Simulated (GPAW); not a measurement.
# Li K ELNES/XANES of Li3Pb (I4/mmm) from DFT

How do site, polarisation and core hole shape the Li K edge of Li3Pb (I4/mmm)?

Method: X-ray absorption from dipole matrix elements to empty bands, plane-wave PAW LDA, without spin-orbit coupling, in GPAW 26.7.0.

### 1. Set-up

The structure is tetragonal, space group I4/mmm (No. 139). The conventional cell has a = 4.671 Å, b = 4.671 Å, c = 6.689 Å, α = 90.00°, β = 90.00°, γ = 90.00°. Nearest to Pb lie 8 Li at 2.87 Å. Li has 8 Li at 2.87 Å nearest. Li has 4 Pb at 2.87 Å and 4 Li at 2.87 Å nearest. Farther neighbours are not listed.

### 2. Ground state of the crystal

A plain self-consistent run shows whether there is a gap, which decides the set-up of the core-hole run.

Input file scf.py:

```python
import numpy as np
from ase import Atoms
from ase.parallel import parprint, paropen
from gpaw import GPAW, PW, FermiDirac, Mixer, MixerDif, setup_paths
from gpaw.test import gen
setup_paths.insert(0, '.')
gen('Li', name='nch1s', xcname='LDA', corehole=(1, 0, 0), write_xml=True)
from gpaw.mpi import world
world.barrier()

atoms = Atoms('PbLi3',
    cell=[[-2.33574273, 2.33574273, 3.34429219],
     [2.33574273, -2.33574273, 3.34429219],
     [2.33574273, 2.33574273, -3.34429219]],
    scaled_positions=[[0, 0, 0],
     [0.5, 0.5, 0],
     [0.25, 0.75, 0.5],
     [0.75, 0.25, 0.5]],
    pbc=True)
atoms.calc = calc = GPAW(legacy_gpaw=True, mode=PW(500, force_complex_dtype=True), xc='LDA', setups={1: 'nch1s'},
    kpts={'size': (8, 8, 8), 'gamma': True}, occupations=FermiDirac(0.05),
    charge=0, mixer=Mixer(0.1, 5, 50), maxiter=150,
    convergence={'density': 0.0001, 'eigenstates': 1e-6}, txt='scf.txt')
energy = atoms.get_potential_energy() + calc.get_reference_energy()
ef = calc.get_fermi_level()
out = dict(energy=energy, fermi=ef, forces=atoms.get_forces().tolist())
parprint(f'all-electron energy {energy:.4f} eV, Fermi level {ef:.4f} eV')
ev = np.array([[calc.get_eigenvalues(k, s) for k in range(len(calc.get_ibz_k_points()))] for s in range(calc.get_number_of_spins())])
out['homo'], out['lumo'], out['counts'] = ev[ev < ef].max(), ev[ev > ef].min(), sorted(set((ev < ef).sum((0, 2)).tolist()))
out['filled'] = (ev[:, 0] < ef).sum(1).tolist()
import json
with paropen('out.json', 'w') as f:
    json.dump(out, f)
```

Run with:

```bash
> OMP_NUM_THREADS=1 mpirun -n 4 gpaw python scf.py
```

Numbers of over 12 decimals in the logs are rounded to 6 here.

The log of the run:

```text
Input parameters:
  convergence: {density: 0.0001,
                eigenstates: 1e-06}
  kpts: {gamma: True,
         size: (8, 8, 8)}
  maxiter: 150
  mixer: {backend: pulay,
          beta: 0.1,
          method: separate,
          nmaxold: 5,
          weight: 50}
  mode: {ecut: 500.0,
         force_complex_dtype: True,
         name: pw}
  occupations: {fixmagmom: False,
                name: fermi-dirac,
                width: 0.05}
  setups: {1: nch1s}

Initialize ...

[... PAW data sets ...]

Reference energy: -567569.760027  # eV

Spin-paired calculation

[... convergence settings ...]
Symmetries present (total): 16
  [... symmetry matrices ...]

512 k-points: 8 x 8 x 8 Monkhorst-Pack grid + [1/16,1/16,1/16]
59 k-points in the irreducible part of the Brillouin zone
       k-points in crystal coordinates                weights
   0:     0.00000000    0.00000000    0.00000000          1/512
   1:     0.12500000   -0.12500000    0.00000000          4/512
   2:     0.12500000   -0.12500000    0.12500000          4/512
   3:     0.12500000    0.00000000    0.00000000          8/512
   4:     0.12500000    0.12500000   -0.12500000          2/512
   5:     0.25000000   -0.25000000    0.00000000          4/512
   6:     0.25000000   -0.25000000    0.12500000          8/512
   7:     0.25000000   -0.25000000    0.25000000          4/512
   8:     0.25000000   -0.12500000    0.00000000         16/512
   9:     0.25000000   -0.12500000    0.12500000          8/512
          ...
  58:     0.50000000    0.50000000    0.50000000          1/512

Wave functions: Plane wave expansion
  Cutoff energy: 500.000 eV
  Number of coefficients (min, max): 1828, 1871
  Pulay-stress correction: 0.000000 eV/Ang^3 (de/decut=0.000000)
  Using FFTW library
  Wavefunction extrapolation:
    Improved wavefunction reuse through dual PAW basis

Occupation numbers: Fermi-Dirac:
  width: 0.0500  # eV

Eigensolver
   Davidson(niter=2)

Densities:
  Coarse grid: 25*25*25 grid
  Fine grid: 50*50*50 grid
  Total Charge: 0.000000

Density mixing:
  Method: separate
  Backend: pulay
  Linear mixing parameter: 0.1
  old densities: 5
  Width of damping distribution: 1.1
  Damping of long wavelength oscillations: 50

[... Hamiltonian set-up ...]
Number of atoms: 4
Number of atomic orbitals: 21
Number of bands in calculation: 15
Number of valence electrons: 17
Bands to converge: occupied

... initialized

Initializing position-dependent things.

Density initialized from atomic densities
Creating initial wave functions:
  15 bands from LCAO basis set

       Li
         Li
             Li

       Pb

Atomic positions and initial magnetic moments

Positions:
   0 Pb     0.000000    0.000000    0.000000    ( 0.0000,  0.0000,  0.0000)
   1 Li     0.000000    0.000000    3.344292    ( 0.0000,  0.0000,  0.0000)
   2 Li     2.335743    0.000000    1.672146    ( 0.0000,  0.0000,  0.0000)
   3 Li    -0.000000    2.335743    1.672146    ( 0.0000,  0.0000,  0.0000)

Unit cell:
           periodic     x           y           z      points  spacing
  1. axis:    yes   -2.335743    2.335743    3.344292    25     0.1532
  2. axis:    yes    2.335743   -2.335743    3.344292    25     0.1532
  3. axis:    yes    2.335743    2.335743   -3.344292    25     0.1321

  Lengths:   4.700604   4.700604   4.700604
  Angles:  120.409413 120.409413  89.292326

Effective grid spacing dv^(1/3) = 0.1672

iter:   1   -12.548078
iter:   2   -12.435313   -1.74  -1.28
iter:   3   -12.192786   -1.19  -1.34
iter:   4   -12.201043   -2.21  -1.70
iter:   5   -12.188106   -2.73  -1.81
iter:   6   -12.188034   -3.06  -2.22
iter:   7   -12.187759c  -4.85  -2.65
iter:   8   -12.188012c  -3.95  -2.32
iter:   9   -12.188004c  -5.38  -3.31
iter:  10   -12.188009c  -6.03c -3.24
iter:  11   -12.188036c  -5.43  -3.28
iter:  12   -12.188038c  -5.94  -3.76
iter:  13   -12.188037c  -6.64c -3.93
iter:  14   -12.188038c  -8.29c -4.07c

Converged after 14 iterations.

Dipole moment: (0.000000, 0.000000, 0.000000) |e|*Ang

Energy contributions relative to reference atoms: (reference = -567569.760027)

Kinetic:        +10.490811
Potential:       -8.838391
External:        +0.000000
XC:             -13.881296
Entropy (-ST):   -0.012303
Local:           +0.046990
SIC:             +0.000000
--------------------------
Free energy:    -12.194189
Extrapolated:   -12.188038

Showing only first 2 kpts
 Kpt  Band  Eigenvalues  Occupancy
  0     6      4.68541    0.00000
  0     7      4.68541    0.00000
  0     8      4.71256    0.00000
  0     9      5.94956    0.00000

  1     6      3.66813    0.01177
  1     7      3.91655    0.00008
  1     8      3.94294    0.00005
  1     9      6.96191    0.00000

Fermi level: 3.41165

No gap
No difference between direct/indirect transitions

Forces in eV/Ang:
  0 Pb    0.00000    0.00000   -0.00000
  1 Li    0.00000    0.00000    0.00000
  2 Li    0.00000    0.00000    0.00000
  3 Li    0.00000   -0.00000    0.00000
Scalar-relativistic atomic LDA calculation for Li (Lithium, Z=3)
Core hole in 1s state (1s occupation: 2.0)
300 radial gridpoints.
|------------------------------------------------|
|------------------------------------------------|
[... the atom generator's iteration count ...]

Energy contributions:
-------------------------
Kinetic:       +7.239206
XC:            -1.652020
Potential:    -12.922674
-------------------------
Total:         -7.335488

state      eigenvalue         ekin         rmax
-----------------------------------------------
1s^2.0 :    -1.878344     3.502985        0.365
2s^1.0 :    -0.105610     0.233235        3.124
2p^0.0 :    -0.041382     0.137004        3.898
-----------------------------------------------
(units: Bohr and Hartree)

Generating PAW setup
Kinetic energy of the core from tauc = 7.006868
Cutoffs:
rc(s)=2.000
rc(p)=2.000
rc(d)=2.000
rc(vbar)=1.800
rc(comp)=2.000
rc(nct)=2.000

Kinetic energy of the core states: 7.005971
Charge: 0.0
Core electrons: 2.0
Valence electrons: 1.0
Pseudo-core charge: 0.168869
Shape function alpha=2.500
Pseudo-electron charge 1.164086
state    eigenvalue         norm
--------------------------------
2s(1) :    -0.105610     0.995217
*s    :     0.894390
2p(0) :    -0.041382     0.995581
*p    :     0.958618
*d    :     0.000000
--------------------------------

Diagonalizing with gridspacing h=0.050

state   all-electron     PAW
-------------------------------
2s:      -0.105610    -0.105589
2p:      -0.041382    -0.041286
*d:                    0.026692
*f:                    0.061621
-------------------------------
all-electron energy -567581.9481 eV, Fermi level 3.4116 eV
```

Wall time 9.6 s (4 MPI ranks of Intel Xeon Platinum 8488C (Sapphire Rapids), shared host); peak memory 0.2 GiB; 34 s of CPU time.

The mesh shows no gap, so the system is treated as a metal and the core electron is put at the Fermi level (neutral cell).

### 3. Spectrum without a core hole, Li atom 2

Without a hole the spectrum is the empty density of states of the right symmetry on the absorber, weighted by matrix elements. It needs only the small cell and serves as the baseline. The data set with a hole of occupation 0 only carries the core orbital.

The absorber has 8 Li at 2.87 Å, 4 Pb at 3.30 Å and 2 Pb at 3.34 Å (cube and octahedron, as in bcc, site symmetry 4/mmm).

Input file xas.py:

```python
import numpy as np
from ase import Atoms
from ase.parallel import parprint, paropen
from gpaw import GPAW, PW, FermiDirac, Mixer, MixerDif, setup_paths
from gpaw.test import gen
setup_paths.insert(0, '.')
gen('Li', name='nch1s', xcname='LDA', corehole=(1, 0, 0), write_xml=True)
from gpaw.mpi import world
world.barrier()

atoms = Atoms('PbLi3',
    cell=[[-2.33574273, 2.33574273, 3.34429219],
     [2.33574273, -2.33574273, 3.34429219],
     [2.33574273, 2.33574273, -3.34429219]],
    scaled_positions=[[0, 0, 0],
     [0.5, 0.5, 0],
     [0.25, 0.75, 0.5],
     [0.75, 0.25, 0.5]],
    pbc=True)
atoms.calc = calc = GPAW(legacy_gpaw=True, mode=PW(500, force_complex_dtype=True), xc='LDA', setups={1: 'nch1s'},
    kpts={'size': (10, 10, 10), 'gamma': True}, occupations=FermiDirac(0.1),
    charge=0, mixer=Mixer(0.1, 5, 50), maxiter=150,
    convergence={'density': 0.0001, 'eigenstates': 1e-6}, txt='scf.txt')
energy = atoms.get_potential_energy() + calc.get_reference_energy()
ef = calc.get_fermi_level()
out = dict(energy=energy, fermi=ef, forces=atoms.get_forces().tolist())
parprint(f'all-electron energy {energy:.4f} eV, Fermi level {ef:.4f} eV')
ev = np.array([[calc.get_eigenvalues(k, s) for k in range(len(calc.get_ibz_k_points()))] for s in range(calc.get_number_of_spins())])
out['homo'], out['lumo'], out['counts'] = ev[ev < ef].max(), ev[ev > ef].min(), sorted(set((ev < ef).sum((0, 2)).tolist()))
out['filled'] = (ev[:, 0] < ef).sum(1).tolist()

from ase.units import Ha
from gpaw.xas import dipole_matrix_elements
nb = int(calc.get_number_of_electrons() / 2) + 47
top, nb = nb, nb + 8 + nb // 12
nscf = calc.fixed_density(kpts={'size': (6, 6, 6), 'gamma': True}, nbands=nb,
    convergence={'bands': top, 'eigenstates': 5e-3}, maxiter=60, txt='nscf.txt')
cell = atoms.cell.array
ops = [cell.T @ U.T @ np.linalg.inv(cell.T) for U in nscf.wfs.kd.symmetry.op_scc]
E = np.arange(-25, 34, 0.1)
fwhm = np.interp(E, [4, 25], [0.9, 3.5])
Y, X, zero, highest = 0, 0, 1e9, 1e9
for spin in range(nscf.get_number_of_spins()):
    wfs = nscf.wfs
    mine = wfs.bd.get_slice()  # this rank's bands
    A = dipole_matrix_elements(wfs.setups[1])
    eps = np.zeros((wfs.kd.nibzkpts, nb))
    d = np.zeros((3, A.shape[1], wfs.kd.nibzkpts, nb), complex)
    for kpt in wfs.kpt_u:
        if kpt.s == spin and 1 in kpt.P_ani:
            eps[kpt.k, mine] = kpt.eps_n * Ha
            d[:, :, kpt.k, mine] = (kpt.weight * wfs.nspins / 2) ** 0.5 * np.inner(A, kpt.P_ani[1])
    world.sum(eps)
    world.sum(d)
    T = np.einsum('amkn,bmkn->abkn', d, d.conj()).real
    T = sum(np.einsum('ai,ijkn,bj->abkn', R, T, R) for R in ops) / len(ops)
    empty = eps > ef
    zero, highest = min(zero, eps[empty].min()), min(highest, eps[:, top - 1].min())
    lines = [(eps, T, empty)] if spin == 0 else lines + [(eps, T, empty)]
for eps, T, empty in lines:
    f = np.einsum('aakn->akn', T).reshape(3, -1)
    x = eps.ravel() - zero
    w = np.interp(x, E, fwhm) / 2.35482
    g = np.exp(-0.5 * ((E[:, None] - x) / w) ** 2) / (w * (2 * np.pi) ** 0.5)
    Y = Y + (f * empty.ravel()) @ g.T
    X = X + (f * ~empty.ravel()) @ g.T
out.update(E=E.round(2).tolist(), xas=Y.tolist(), xes=X.tolist(), zero=zero, valid=highest - zero, nk=len(eps), nb=nb)
for i in range(0, len(E), 10):
    parprint(f'{E[i]:7.2f}', *(f'{v:10.3e}' for v in Y[:, i]))
import json
with paropen('out.json', 'w') as f:
    json.dump(out, f)
```

Run with:

```bash
> OMP_NUM_THREADS=1 mpirun -n 4 gpaw python xas.py
```

The log of the run:

```text
Input parameters:
  convergence: {density: 0.0001,
                eigenstates: 1e-06}
  kpts: {gamma: True,
         size: (10, 10, 10)}
  maxiter: 150
  mixer: {backend: pulay,
          beta: 0.1,
          method: separate,
          nmaxold: 5,
          weight: 50}
  mode: {ecut: 500.0,
         force_complex_dtype: True,
         name: pw}
  occupations: {fixmagmom: False,
                name: fermi-dirac,
[...]
*p    :     0.958618
*d    :     0.000000
--------------------------------

Diagonalizing with gridspacing h=0.050

state   all-electron     PAW
-------------------------------
2s:      -0.105610    -0.105589
2p:      -0.041382    -0.041286
*d:                    0.026692
*f:                    0.061621
-------------------------------
all-electron energy -567581.9564 eV, Fermi level 3.3932 eV
[...]
32.00  1.794e-03  1.794e-03  1.842e-03
  33.00  1.702e-03  1.702e-03  1.779e-03
[key lines of the parts left out:]
Converged after 14 iterations.
Dipole moment: (0.000000, 0.000000, 0.000000) |e|*Ang
Free energy:    -12.217249
Fermi level: 3.39318
```

Run time: 17 s. Hardware: 4 MPI ranks; peak memory 0.26 GiB; 65 s of CPU time.

The Li K spectrum, Li atom 2, no core hole (energy from the lowest empty level; intensity scaled to a mean of 1 over the first 20 eV; polarised curves are means over the symmetry-equivalent atoms):

```
E (eV)  isotropic  ε ⊥ c  ε ∥ c
  -2.0       0.00   0.00   0.00
  -1.4       0.00   0.00   0.00
  -0.8       0.01   0.01   0.01
  -0.2       0.05   0.05   0.05
   0.4       0.08   0.08   0.07
   1.0       0.07   0.07   0.07
   1.6       0.21   0.20   0.23
   2.2       0.89   0.84   1.00
   2.8       1.23   1.23   1.24
   3.4       0.96   0.99   0.90
   4.0       0.99   0.99   1.01
   4.6       0.80   0.80   0.82
   5.2       0.73   0.73   0.74
   5.8       1.14   1.12   1.17
   6.4       1.34   1.36   1.30
   7.0       1.00   1.03   0.94
   7.6       0.90   0.91   0.89
   8.2       0.93   0.96   0.89
   8.8       0.86   0.87   0.82
   9.4       0.86   0.87   0.83
  10.0       0.97   0.98   0.96
  10.6       1.32   1.32   1.31
  11.2       1.81   1.81   1.81
  11.8       2.01   2.02   2.01
  12.4       1.79   1.78   1.81
  13.0       1.46   1.44   1.49
  13.6       1.23   1.21   1.26
  14.2       1.06   1.05   1.09
  14.8       0.90   0.90   0.92
  15.4       0.79   0.79   0.80
  16.0       0.76   0.75   0.77
  16.6       0.80   0.79   0.82
  17.2       0.89   0.88   0.91
  17.8       0.99   0.98   1.01
  18.4       1.08   1.07   1.10
  19.0       1.12   1.11   1.14
  19.6       1.10   1.09   1.11
  20.2       1.05   1.05   1.06
  20.8       1.02   1.01   1.03
  21.4       1.00   1.00   1.02
  22.0       1.00   1.00   1.00
  22.6       0.97   0.97   0.96
  23.2       0.90   0.91   0.87
  23.8       0.80   0.82   0.76
  24.4       0.69   0.71   0.64
  25.0       0.58   0.60   0.53
  25.6       0.49   0.51   0.45
  26.2       0.43   0.45   0.40
  26.8       0.40   0.41   0.38
  27.4       0.40   0.41   0.39
  28.0       0.43   0.43   0.42
  28.6       0.46   0.46   0.46
  29.2       0.50   0.49   0.50
  29.8       0.52   0.52   0.52
```

Main maxima below 24 eV (height): 2.6 eV (1.28), 3.8 eV (1.00), 6.3 eV (1.36), 8.0 eV (0.94), 11.8 eV (2.01) and 19.1 eV (1.12). A K edge sees empty p states on the absorber.

The same matrix elements for filled bands give the Li K emission of Li atom 2 (ground-state approximation; energy from the lowest empty level, largest value 1):

```
E (eV)  emission
-24.00      0.00
-23.25      0.00
-22.50      0.00
-21.75      0.00
-21.00      0.00
-20.25      0.00
-19.50      0.00
-18.75      0.00
-18.00      0.00
-17.25      0.00
-16.50      0.01
-15.75      0.00
-15.00      0.00
-14.25      0.00
-13.50      0.00
-12.75      0.00
-12.00      0.00
-11.25      0.00
-10.50      0.00
 -9.75      0.00
 -9.00      0.03
 -8.25      0.11
 -7.50      0.02
 -6.75      0.00
 -6.00      0.00
 -5.25      0.00
 -4.50      0.00
 -3.75      0.01
 -3.00      0.26
 -2.25      0.63
 -1.50      0.93
 -0.75      0.95
  0.00      0.30
  0.75      0.01
  1.50      0.00
  2.25      0.00
  3.00      0.00
```

Emission maxima: -8.4 eV (0.11) and -1.0 eV (1.00).

### 4. Spectrum without a core hole, Li atom 3

This cheap baseline ignores the attraction of the hole: it shows the absorber's empty states as they are in the ground state. The data set with a hole of occupation 0 only carries the core orbital.

The absorber has 1 Li at 2.87 Å, 1 Pb at 2.87 Å, 2 Li at 2.87 Å, 2 Pb at 2.87 Å, 1 Li at 2.87 Å, 1 Pb at 2.87 Å and 6 Li at 3.30 to 3.34 Å (cube and octahedron, as in bcc, site symmetry -4m2).

Changes to xas.py since step 3:

```diff
@@ -19,3 +19,3 @@
     pbc=True)
-atoms.calc = calc = GPAW(legacy_gpaw=True, mode=PW(500, force_complex_dtype=True), xc='LDA', setups={1: 'nch1s'},
+atoms.calc = calc = GPAW(legacy_gpaw=True, mode=PW(500, force_complex_dtype=True), xc='LDA', setups={2: 'nch1s'},
     kpts={'size': (10, 10, 10), 'gamma': True}, occupations=FermiDirac(0.1),
@@ -45,3 +45,3 @@
     mine = wfs.bd.get_slice()  # this rank's bands
-    A = dipole_matrix_elements(wfs.setups[1])
+    A = dipole_matrix_elements(wfs.setups[2])
     eps = np.zeros((wfs.kd.nibzkpts, nb))
@@ -49,5 +49,5 @@
     for kpt in wfs.kpt_u:
-        if kpt.s == spin and 1 in kpt.P_ani:
+        if kpt.s == spin and 2 in kpt.P_ani:
             eps[kpt.k, mine] = kpt.eps_n * Ha
-            d[:, :, kpt.k, mine] = (kpt.weight * wfs.nspins / 2) ** 0.5 * np.inner(A, kpt.P_ani[1])
+            d[:, :, kpt.k, mine] = (kpt.weight * wfs.nspins / 2) ** 0.5 * np.inner(A, kpt.P_ani[2])
     world.sum(eps)
```

The log of the run:

```text
Input parameters:
  convergence: {density: 0.0001,
                eigenstates: 1e-06}
  kpts: {gamma: True,
         size: (10, 10, 10)}
  maxiter: 150
  mixer: {backend: pulay,
          beta: 0.1,
          method: separate,
          nmaxold: 5,
          weight: 50}
  mode: {ecut: 500.0,
         force_complex_dtype: True,
         name: pw}
  occupations: {fixmagmom: False,
                name: fermi-dirac,
[...]
*p    :     0.958618
*d    :     0.000000
--------------------------------

Diagonalizing with gridspacing h=0.050

state   all-electron     PAW
-------------------------------
2s:      -0.105610    -0.105589
2p:      -0.041382    -0.041286
*d:                    0.026692
*f:                    0.061621
-------------------------------
all-electron energy -567581.9618 eV, Fermi level 3.3927 eV
[...]
32.00  1.966e-03  1.966e-03  1.956e-03
  33.00  1.846e-03  1.846e-03  1.862e-03
[key lines of the parts left out:]
Converged after 14 iterations.
Dipole moment: (-0.000555, 0.000555, -0.000000) |e|*Ang
Free energy:    -12.222593
Fermi level: 3.39271
```

Run time: 17 s. Hardware: 4 MPI ranks; peak memory 0.26 GiB.

The Li K spectrum, Li atom 3, no core hole (energy from the lowest empty level; intensity scaled to a mean of 1 over the first 20 eV; polarised curves are means over the symmetry-equivalent atoms):

```
E (eV)  isotropic  ε ⊥ c  ε ∥ c
  -2.0       0.00   0.00   0.00
  -1.0       0.00   0.00   0.00
   0.0       0.17   0.17   0.18
   1.0       0.13   0.13   0.12
   2.0       0.32   0.33   0.30
   3.0       0.59   0.58   0.60
   4.0       1.16   1.15   1.17
   5.0       0.70   0.70   0.70
   6.0       1.23   1.22   1.25
   7.0       0.71   0.73   0.66
   8.0       0.93   0.90   0.97
   9.0       1.55   1.53   1.58
  10.0       1.85   1.87   1.80
  11.0       2.01   2.01   2.00
  12.0       2.04   2.05   2.02
  13.0       1.35   1.35   1.36
  14.0       0.98   0.98   0.97
  15.0       0.75   0.76   0.73
  16.0       0.66   0.67   0.66
  17.0       0.76   0.76   0.76
  18.0       0.84   0.84   0.85
  19.0       0.86   0.86   0.87
  20.0       0.85   0.85   0.87
  21.0       0.86   0.85   0.88
  22.0       0.92   0.90   0.95
  23.0       0.98   0.96   1.00
  24.0       0.99   0.99   0.98
  25.0       0.92   0.94   0.88
  26.0       0.79   0.81   0.75
  27.0       0.68   0.69   0.66
  28.0       0.63   0.63   0.64
  29.0       0.64   0.63   0.65
  30.0       0.63   0.63   0.63
```

Main maxima below 24 eV (height): 0.3 eV (0.21), 4.1 eV (1.17), 6.1 eV (1.24), 11.6 eV (2.16) and 23.6 eV (0.99). 

The same matrix elements for filled bands give the Li K emission of Li atom 3 (ground-state approximation; energy from the lowest empty level, largest value 1):

```
E (eV)  emission
-24.00      0.00
-23.25      0.00
-22.50      0.00
-21.75      0.00
-21.00      0.00
-20.25      0.00
-19.50      0.00
-18.75      0.00
-18.00      0.00
-17.25      0.00
-16.50      0.02
-15.75      0.01
-15.00      0.00
-14.25      0.00
-13.50      0.00
-12.75      0.00
-12.00      0.00
-11.25      0.00
-10.50      0.00
 -9.75      0.00
 -9.00      0.05
 -8.25      0.21
 -7.50      0.04
 -6.75      0.00
 -6.00      0.00
 -5.25      0.00
 -4.50      0.00
 -3.75      0.03
 -3.00      0.32
 -2.25      0.52
 -1.50      0.87
 -0.75      0.96
  0.00      0.31
  0.75      0.01
  1.50      0.00
  2.25      0.00
  3.00      0.00
```

Emission maxima: -8.2 eV (0.21) and -1.0 eV (1.00).

(Continued in part 2 of 3.)

[Banner, clock and machine lines of the logs are left out without a mark of their own.]

[Logs are printed without paths, hosts, clocks, repeated set-up lines and the standing remarks that a program may print on its own settings, such as how far it seeks lower states.]

[Hosts, paths, dates, database ids (printed as entryN), source tags and the programs' standing remarks are cut or masked in the printed files.]

[Lists of maxima count a maximum above −3 eV only where it reaches 4 % of the highest in the window and stands out from its surroundings by 2 % of it (1.5 % where it reaches 55 %); shoulders and weaker maxima are passed over, and of the rest the first, up to two pre-edge ones and the few strongest are named.]
